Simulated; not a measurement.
# linear Cd chain: period, moment and channels by functional, part 2 of 4

Wanted: the relaxed geometry and the open channels of the linear Cd chain, by several methods.

DFT PBE, plane waves, PAW; relaxation of a chain's period (the session's first sound run).

So far. Step 2 (Relaxing the period, level PBE, cutoff 420 eV): The cell's length comes to 3.258 Å with no moment. That is +22 % against the start, more than a small adjustment.

### 3. Bands of the perfect wire, level PBE, k-mesh 1×1×25

This step: DFT PBE, plane waves, PAW; channels and complex bands of a perfect chain.

At the relaxed period the Bloch states of the perfect chain are found at each energy: those that move forward count the open channels, and those that decay describe how a disturbance dies away inside the wire itself. An energy step of 0.035 eV is under the 0.039 eV that the program asks for its thermal average at 300 K.

File input.yaml:

```yaml
crystal:
  lattice:
    - [7.5, 0.0, 0.0]
    - [0.0, 7.5, 0.0]
    - [0.0, 0.0, 3.2581794603]
  atoms:
    - { symbol: Cd, position: [0.5, 0.5, 0.0] }
kpoints:
  mp_grid: { grid: [1, 1, 25] }
  band_path: { path: ["Γ", Z], npoints: 60 }
scf:
  occupations: { method: fermi_dirac, width: 0.05 }
hamiltonian:
  xc: pbe
output:
  transmission:
    e_range: [-2, 2]
    de: 0.035
    kmesh: [1, 1]
    reduced_basis: true
    leads: [[0, 0]]
  dos: { projected: true, e_range: [-6, 4] }
  write_potential: true
  write_density: true
  volumetric_format: npy
  elf: true
```

Run with:

```
$ dft run input.yaml --threads 4 --pin off --max-ram 8192MiB --backend cpu --events-out ev --progress --plain --runs-dir out
```

Numbers of over 12 decimals in the logs are rounded to 6 here.

What it wrote:

```text
[...]
Crystal: 1 atoms, lattice volume = 183.273 Å³
Basis set: ecut = 420 eV, 3587 PW (Γ)
Bands: 14, of which v1, the nominal top of the filled ones, is band 10 counted from 1 (9 counted from 0)
Symmetry: 16 space group operations
[...]
k-points: 13 of 25
[...]
SCF iter   1: F=—  HF=-8253.831076 eV  |F-HF|=—  |Δ(HF+E_count)|=         —  Δρ=3.56e-4  dr2=2.96e-4  ethr=1.77e-3  ⟨swp⟩=5.1  Hψ=948  notcnv=0
[...]
SCF iter   6: F=-8253.831633 eV  HF=-8253.831633 eV  |F-HF|=4.66e-9  |Δ(HF+E_count)|=   1.55e-7  Δρ=2.14e-6  dr2=1.20e-8  ethr=5.00e-10  ⟨swp⟩=2.0  Hψ=633  notcnv=0
SCF 1 converged in 6 iterations: F = -8253.831633 eV  dr2 = 1.20e-8
[...]
NSCF: frozen V_eff on 61 k-points
transmission: 5 of 30 steps passed
transmission: 10 of 30 steps passed
[...]
transmission: 30 of 30 steps passed
WARN: The output density's exchange-correlation potential varies sharply where the density is thin. Do not read a vacuum level from v_tot or v_xc, or from such a field of the output density. On a cell that repeats whose density bears no net charge and no dipole along the vacuum's axis use v_es (v_loc + v_h of the components); under efield.dipole_correction with no amplitude use v_es + v_field, which holds any externa [...]
Second SCF, for the conductance: iteration 1, dr2 1.711e-7 eV
Second SCF, for the conductance: iteration 2, dr2 5.000e-8 eV
transmission: 5 of 30 steps passed
transmission: 10 of 30 steps passed
[...]
transmission: 30 of 30 steps passed
SCF converged after 6 iterations
Free energy (F): -8253.831633 eV
[...]
Internal energy: -8253.831632 eV  (E = F + TS)
E sigma→0 (E₀):  -8253.831633 eV
Entropy (-TS):   -0.000001 eV (-0.001 meV/atom)
Fermi energy:    -0.987511 eV
[...]
--- Band table (eV; the first three rows and the last of 13) ---
  k-point 0: bands = [... 6 lower, -9.6693, -9.4783, -9.4783, -4.8478, 0.2125, 0.2125, 1.5738, 2.8202]
  k-point 1: bands = [... 6 lower, -9.6687, -9.4830, -9.4830, -4.8262, 0.2383, 0.2383, 1.5959, 2.8424]
  k-point 2: bands = [... 6 lower, -9.6669, -9.4966, -9.4966, -4.7612, 0.3155, 0.3155, 1.6623, 2.9090]
  k-point 12: bands = [... 6 lower, -9.6312, -9.6311, -9.3341, -1.5800, -0.3950, 3.0377, 3.0377, 4.8021]
--- Transmission ---
  basis      : 497 plane waves across, 5 finite elements along
  points     : 1, standing for a mesh of 1 x 1
  filling    : by a second SCF (2 iterations) under fermi_dirac of width 0.025852 eV on a mesh of 1 x 1 x 88, whose Fermi level is -0.993394 eV
  energies   : 115 from -2.000000 to 1.990000 eV about the Fermi level, 0.035000 eV apart; the leads are filled to 0.000000 eV, and channels, transmission and decay are at -0.005000 eV
  crystal 0  : Cd1, at the sites [0, 0], period 3.2582 Å: whole cells are its period
    offset         : up to 0.0000 Å between an atom of the period and one for which it stands
    filled         : 0.0 meV over the level at which it is neutral
    channels       : 0.000000e0 a spin
    conductance    : 1.2681e6 S/m² at 300 K; may be off by some 0.4 % by where its bands' edges are placed, 0.0 % from the distance to neutral
    slowest decay  : 0.0591 /Å at (0.0000, 0.0000)
```

Run time: 24 s. Hardware: 4 threads of Arm Neoverse V2, shared host; peak memory 0.46 GiB.

In the SCF lines HF is the Harris–Foulkes energy and dr2 the Hartree energy of the density residual, in eV; the loop may stop once dr2 is under the threshold and the program's other checks hold. Hψ counts applications of the Hamiltonian.

Numbers from this step:

- channels at the energy nearest the Fermi level, one spin: 0
- conductance of the lead as this run defines it: 9.21e-9 G₀
- slowest decay in the lead at the energy nearest the Fermi level: 0.0591 Å⁻¹
- band gap: 0.9926 eV

Open channels of the lead, one spin against energy, zero at the Fermi level:

energy (eV), open channels of the lead, one spin and a bar:
```
   -2.000       1.00 ##########
   -1.895       1.00 ##########
   -1.790       1.00 ##########
   -1.685       1.00 ##########
   -1.615       1.00 ##########
   -1.510       1.00 ##########
   -1.405       1.00 ##########
   -1.300       1.00 ##########
   -1.195       1.00 ##########
   -1.090       1.00 ##########
   -0.985       1.00 ##########
   -0.915       1.00 ##########
   -0.810       1.00 ##########
   -0.705       1.00 ##########
   -0.600       1.00 ##########
   -0.495       0.00 
   -0.390       0.00 
   -0.285       0.00 
   -0.215       0.00 
   -0.110       0.00 
   -0.005       0.00 
    0.100       0.00 
    0.205       0.00 
    0.310       0.00 
    0.415       0.00 
    0.485       0.00 
    0.590       1.00 ##########
    0.695       1.00 ##########
    0.800       1.00 ##########
    0.905       1.00 ##########
    1.010       1.00 ##########
    1.115       1.00 ##########
    1.185       1.00 ##########
    1.290       3.00 ##############################
    1.395       3.00 ##############################
    1.500       3.00 ##############################
    1.605       3.00 ##############################
    1.710       3.00 ##############################
    1.815       3.00 ##############################
    1.885       3.00 ##############################
```

The slowest values at each energy, most degenerate partners merged, listed up to 1.5 1/Å. Table of Im kz of the slowest decaying states by energy, zero at the Fermi level:

```
energy (eV)  decay 1 (Å⁻¹)  decay 2 (Å⁻¹)  decay 3 (Å⁻¹)  decay 4 (Å⁻¹)
     -2.000          0.791           1.12           1.26           1.30
     -1.790          0.770           1.10           1.23           1.30
     -1.615          0.751           1.07           1.21           1.31
     -1.405          0.727           1.05           1.19           1.30
     -1.195          0.702           1.02           1.16           1.29
     -0.985          0.674          0.987           1.14           1.27
     -0.810          0.650          0.962           1.12           1.25
     -0.600          0.619          0.931           1.09           1.23
     -0.390         0.0377          0.585          0.899           1.07
     -0.215         0.0541          0.554          0.872           1.04
     -0.005         0.0591          0.514          0.838           1.01
      0.205         0.0531          0.470          0.802          0.986
      0.415         0.0314          0.419          0.765          0.957
      0.590          0.371          0.733          0.932           1.12
      0.800          0.303          0.693          0.901           1.10
      1.010          0.211          0.650          0.869           1.08
      1.185         0.0693          0.612          0.841           1.06
      1.395          0.563          0.807           1.04           1.11
      1.605          0.510          0.771           1.02           1.08
      1.815          0.451          0.733          0.991           1.05
```

Electronic bands along the path, in eV, zero at the Fermi level:

```
  point  band 10  band 11  band 12  band 13  band 14
      Γ    -3.86     1.20     1.20     2.56     3.81
halfway    -2.98     2.17     2.17     3.43     4.67
      Z    -0.50     0.49     4.06     4.06     6.05
```

The electronic bands as a text plot (rows in eV, shown from -3.9 to 3.8 only):

```
    3.6 |                             ++++ ++         ++++
    3.3 |                        +++++       ++    +++
    3.0 |                ++++++++             +++++
    2.7 |++++++++++++++++                 ++++  ++
    2.4 |                            +++++        +
    2.1 |                        ++++              ++
    1.7 |                 +++++++                    ++
    1.4 |      +++++++++++                             +++
    1.1 |++++++                                           ++
    0.8 |                                                   +++
    0.5 |                                                      ++
    0.1 |
   -0.2 |
   -0.5 |                                                     ***
   -0.8 |                                                  ***
   -1.1 |                                               ***
   -1.5 |                                            ***
   -1.8 |                                         ***
   -2.1 |                                     ****
   -2.4 |                                 ****
   -2.7 |                             ****
   -3.1 |                        *****
   -3.4 |                 *******
   -3.7 |*****************
         Γ                                                      Z
```

Valence density in the ca plane at fractional y = 0.500, with atoms of Cd within 0.2 Å of it. It is the smooth field of the valence electrons, not physical close to the nuclei.

Values in e/Å³, 24 rows by 14 columns, each cell a mean:
```
 0  0  0  0  0  0  0  0  0  0  0  0  0  0
 0  0  0  0  0  0  0  0  0  0  0  0  0  0
 0  0  0  0  0  0  0  0  0  0  0  0  0  0
 0  0  0  0  0  0  0  0  0  0  0  0  0  0
 0  0  0  0  0  0  0  0  0  0  0  0  0  0
 0  0  0  0  0  0  0  0  0  0  0  0  0  0
 0  0  0  0  0  0  0  0  0  0  0  0  0  0
 0  0  0  0  0  0  0  0  0  0  0  0  0  0
 1  1  0  0  0  0  0  0  0  0  0  0  0  1
 4  3  2  1  0  0  0  0  0  0  0  1  2  3
15 11  6  2  1  0  0  0  0  0  1  3  7 12
25 19 10  3  1  0  0  0  0  0  1  4 11 20
19 14  7  3  1  0  0  0  0  0  1  3  8 15
 7  6  3  1  0  0  0  0  0  0  0  1  3  6
 1  1  1  0  0  0  0  0  0  0  0  0  1  1
 0  0  0  0  0  0  0  0  0  0  0  0  0  0
 0  0  0  0  0  0  0  0  0  0  0  0  0  0
 0  0  0  0  0  0  0  0  0  0  0  0  0  0
 0  0  0  0  0  0  0  0  0  0  0  0  0  0
 0  0  0  0  0  0  0  0  0  0  0  0  0  0
 0  0  0  0  0  0  0  0  0  0  0  0  0  0
 0  0  0  0  0  0  0  0  0  0  0  0  0  0
 0  0  0  0  0  0  0  0  0  0  0  0  0  0
 0  0  0  0  0  0  0  0  0  0  0  0  0  0
```
Columns run along c (3.3 Å), rows up along a (7.5 Å). Atoms in or near the plane, at fractional coordinates: Cd at (0.00, 0.50).

ELF in the ca plane at fractional y = 0.500, with atoms of Cd within 0.2 Å of it. It is the smooth field of the valence electrons, not physical close to the nuclei.

Ten even steps from '0' (0.00) to '9' (0.91), each cell a mean:
```
00000000000000000
00000000000000000
11100000000000011
22211000000001122
33322100000012233
33333210000123333
33333321111233333
22233322112233322
33222232222322223
54432222222222344
77643222222223467
99754322222234579
88654222222224568
55543222222223455
33322222222222233
22223322222233222
33333321111233333
33333211001123333
33332110000112333
33221000000001223
21110000000000111
11000000000000001
00000000000000000
00000000000000000
```
Columns run along c (3.3 Å), rows up along a (7.5 Å). Atoms in or near the plane, at fractional coordinates: Cd at (0.00, 0.50).

Electrostatic potential energy in the ca plane at fractional y = 0.500, with atoms of Cd within 0.2 Å of it. With pseudopotentials it is smooth inside the atoms' cores, unlike the true potential.

Ten even steps from '_' (-30 eV) to '@' (2 eV), each cell a mean:
```
@@@@@@@@@@@@@@@@@@@@@@@@@@@@@@@@@@
@@@@@@@@@@@@@@@@@@@@@@@@@@@@@@@@@@
@@@@@@@@@@@@@@@@@@@@@@@@@@@@@@@@@@
@@@@@@@@@@@@@@@@@@@@@@@@@@@@@@@@@@
@@@@@@@@@@@@@@@@@@@@@@@@@@@@@@@@@@
@@@@@@@@@@@@@@@@@@@@@@@@@@@@@@@@@@
@@@@@@@@@@@@@@@@@@@@@@@@@@@@@@@@@@
%%%%%%@@@@@@@@@@@@@@@@@@@@@@@@%%%%
++++**##%%%%@@@@@@@@@@@@%%%%##**++
....::--**##%%@@@@@@@@%%##**--::..
______..--**%%@@@@@@@@%%**--..____
________::++##%%@@@@%%##++::______
______..::++##%%@@@@%%##++::..____
__....::==##%%@@@@@@@@%%##==::....
--====**##%%@@@@@@@@@@@@%%##**====
####%%%%@@@@@@@@@@@@@@@@@@@@%%%%##
@@@@@@@@@@@@@@@@@@@@@@@@@@@@@@@@@@
@@@@@@@@@@@@@@@@@@@@@@@@@@@@@@@@@@
@@@@@@@@@@@@@@@@@@@@@@@@@@@@@@@@@@
@@@@@@@@@@@@@@@@@@@@@@@@@@@@@@@@@@
@@@@@@@@@@@@@@@@@@@@@@@@@@@@@@@@@@
@@@@@@@@@@@@@@@@@@@@@@@@@@@@@@@@@@
@@@@@@@@@@@@@@@@@@@@@@@@@@@@@@@@@@
@@@@@@@@@@@@@@@@@@@@@@@@@@@@@@@@@@
```
Columns run along c (3.3 Å; values clipped at the 3rd and 97th percentile), rows up along a (7.5 Å). Atoms in or near the plane, at fractional coordinates: Cd at (0.00, 0.50).

By hand: a barrier of this wire, of length L, would pass T ∝ exp(−2κL) at this energy; with κ = 0.0591 Å⁻¹ one decade takes ln 10 / (2κ) = 19.5 Å.

At the computed energy nearest the Fermi level there are 0 channels a spin, and the thermal average gives 9.2e-9 G₀; the gap is 0.99 eV.

### 4. The relaxed wire

This step: DFT RPBE, plane waves, PAW; relaxation of a chain's period.

The relaxation is repeated under another functional. RPBE strengthens the exchange enhancement and tends to longer, weaker bonds than PBE.

File input.yaml:

```yaml
crystal:
  lattice:
    - [7.5, 0.0, 0.0]
    - [0.0, 7.5, 0.0]
    - [0.0, 0.0, 2.6784]
  atoms:
    - { symbol: Cd, position: [0.5, 0.5, 0.0], spin: 0.5 }
magnetization:
  spin_polarized: true
kpoints:
  mp_grid: { grid: [1, 1, 30] }
scf:
  occupations: { method: fermi_dirac, width: 0.05 }
hamiltonian:
  xc: rpbe
relax:
  cell: { fix: [a, b, alpha, beta, gamma] }
  max_steps: 60
```

What it wrote:

```text
[...]
Crystal: 1 atoms, lattice volume = 150.660 Å³
Basis set: ecut = 420 eV, 3009 PW (Γ), exchange–correlation on 108×108×36 points (8 copies of the dense FFT grid, shifted against one another)
Bands: 15, of which v1, the nominal top of the filled ones, is band 10 counted from 1 (9 counted from 0)
Symmetry: 16 space group operations
[...]
-0.154719       0.000000       0.000000
        0.000000      -0.154719       0.000000
        0.000000       0.000000       0.017528
  P = ⅓ Tr σ = -0.0973 GPa (-0.973 kbar)
--- Relaxed structure (15 steps of the walk, 15 accepted, 3 SCFs on fresh bases) ---
[...]
cell:  # Å, volume = 226.8342 Å³
    - [7.5, 0.0, 0.0]
    - [0.0, 7.5, 0.0]
    - [0.0, 0.0, 4.032607]
  atoms:
    - { symbol: Cd, position: [0.5, 0.5, 0.0] }
[key lines of the parts left out:]
SCF converged after 6 iterations
Magnetization: 0.0000 μB (10.0000 up, 10.0000 down)
Free energy (F): -8262.390849 eV
Fermi energy:    -1.780410 eV
```

Elapsed: 22 s, on 4 threads; peak memory 0.47 GiB.

Relaxation path:

```
step  energy less that of the first step (eV)  largest force component (eV/Å)  pressure (GPa)  volume (Å³)
   1                                   0.0000                          0.0000            0.91       150.66
   2                                  -0.0958                          0.0000            0.35       158.00
   3                                  -0.1328                          0.0000            0.12       164.31
   4                                  -0.1647                          0.0000            0.08       171.85
   5                                  -0.1792                          0.0000           -0.11       179.19
   6                                  -0.1793                          0.0000           -0.13       179.91
  7*                                  -0.1942                          0.0000            0.02       179.91
   8                                  -0.2046                          0.0000           -0.02       185.05
   9                                  -0.2144                          0.0000           -0.05       192.39
  10                                  -0.2186                          0.0000           -0.07       197.53
  11                                  -0.2208                          0.0000           -0.11       204.87
 12*                                  -0.2236                          0.0000           -0.08       204.87
  13                                  -0.2252                          0.0000           -0.09       209.68
  14                                  -0.2268                          0.0000           -0.09       217.03
  15                                  -0.2276                          0.0000           -0.10       224.37
  16                                  -0.2275                          0.0000           -0.11       228.89
  17                                  -0.2276                          0.0000           -0.10       226.83
 18*                                  -0.2287                          0.0000           -0.10       226.83
```

Relaxation steps marked * repeat the geometry before them on a plane-wave basis chosen anew for their cell, so energy and pressure can jump there.

```
cell as run  before  after   change
      c (Å)   2.678  4.033  +50.6 %
```

The relaxed structure:

```xyz
1
Lattice="7.5000 0.0000 0.0000 0.0000 7.5000 0.0000 0.0000 0.0000 4.0326" Properties=species:S:1:pos:R:3
Cd    3.7500    3.7500    0.0000
```

The cell's length comes to 4.033 Å, +23.8 % against the first run, with no moment. That is +51 % against the start, more than a small adjustment.

The cell grew by 50.6 % in its periodic edges.

### 5. The perfect wire, level RPBE, k-mesh 1×1×20

This step: DFT RPBE, plane waves, PAW; channels and complex bands of a perfect chain.

The channels are counted again under RPBE, at the period that it gave.

File input.yaml:

```yaml
crystal:
  lattice:
    - [7.5, 0.0, 0.0]
    - [0.0, 7.5, 0.0]
    - [0.0, 0.0, 4.0326072272]
  atoms:
    - { symbol: Cd, position: [0.5, 0.5, 0.0] }
kpoints:
  mp_grid: { grid: [1, 1, 20] }
  band_path: { path: ["Γ", Z], npoints: 60 }
scf:
  occupations: { method: fermi_dirac, width: 0.05 }
hamiltonian:
  xc: rpbe
output:
  transmission:
    e_range: [-2, 2]
    de: 0.035
    kmesh: [1, 1]
    reduced_basis: true
    leads: [[0, 0]]
  dos: { projected: true, e_range: [-6, 4] }
```

What it wrote:

```text
[...]
Crystal: 1 atoms, lattice volume = 226.834 Å³
Basis set: ecut = 420 eV, 4445 PW (Γ)
Bands: 14, of which v1, the nominal top of the filled ones, is band 10 counted from 1 (9 counted from 0)
Symmetry: 16 space group operations
[...]
k-points: 11 of 20
[...]
k-point 10: bands = [... 6 lower, -10.0039, -10.0038, -9.9353, -3.0715, -0.5031, 1.7621, 1.7621, 3.2669]
--- Transmission ---
  basis      : 497 plane waves across, 5 finite elements along
  points     : 1, standing for a mesh of 1 x 1
[...]
crystal 0  : Cd1, at the sites [0, 0], period 4.0326 Å: whole cells are its period
[...]
filled         : 0.0 meV under the level at which it is neutral
    channels       : 0.000000e0 a spin
[...]
slowest decay  : 0.1975 /Å at (0.0000, 0.0000)
[key lines of the parts left out:]
SCF converged after 7 iterations
Free energy (F): -8262.390891 eV
Fermi energy:    -1.781169 eV
```

Elapsed: 18 s, on 4 threads; peak memory 0.43 GiB; 60 s of CPU time.

Table of open channels of the lead, one spin by energy, zero at the Fermi level:

```
energy (eV)  open channels of the lead, one spin
      -2.00                                    1
      -1.90                                    1
      -1.79                                    1
      -1.69                                    1
      -1.58                                    1
      -1.48                                    1
      -1.37                                    1
      -1.23                                    0
      -1.12                                    0
      -1.02                                    0
      -0.92                                    0
      -0.81                                    0
      -0.70                                    0
      -0.60                                    0
      -0.49                                    0
      -0.39                                    0
      -0.28                                    0
      -0.18                                    0
      -0.07                                    0
      -0.01                                    0
       0.07                                    0
       0.17                                    0
       0.28                                    0
       0.38                                    0
       0.48                                    0
       0.59                                    0
       0.69                                    0
       0.80                                    0
       0.91                                    0
       1.01                                    0
       1.11                                    0
       1.22                                    0
       1.36                                    1
       1.47                                    1
       1.57                                    1
       1.68                                    1
       1.78                                    1
       1.89                                    1
       1.99                                    1
```

At the computed energy nearest the Fermi level there are 0 channels a spin, and the thermal average gives 5.4e-22 G₀; the gap is 2.57 eV.

[end of part 2 of 4]

[Logs are printed without paths, hosts, clocks, repeated set-up lines and the standing remarks that a program may print on its own settings, such as how far it seeks lower states.]

[Hosts, paths, dates, database ids (printed as entryN), source tags and the programs' standing remarks are cut or masked in the printed files.]
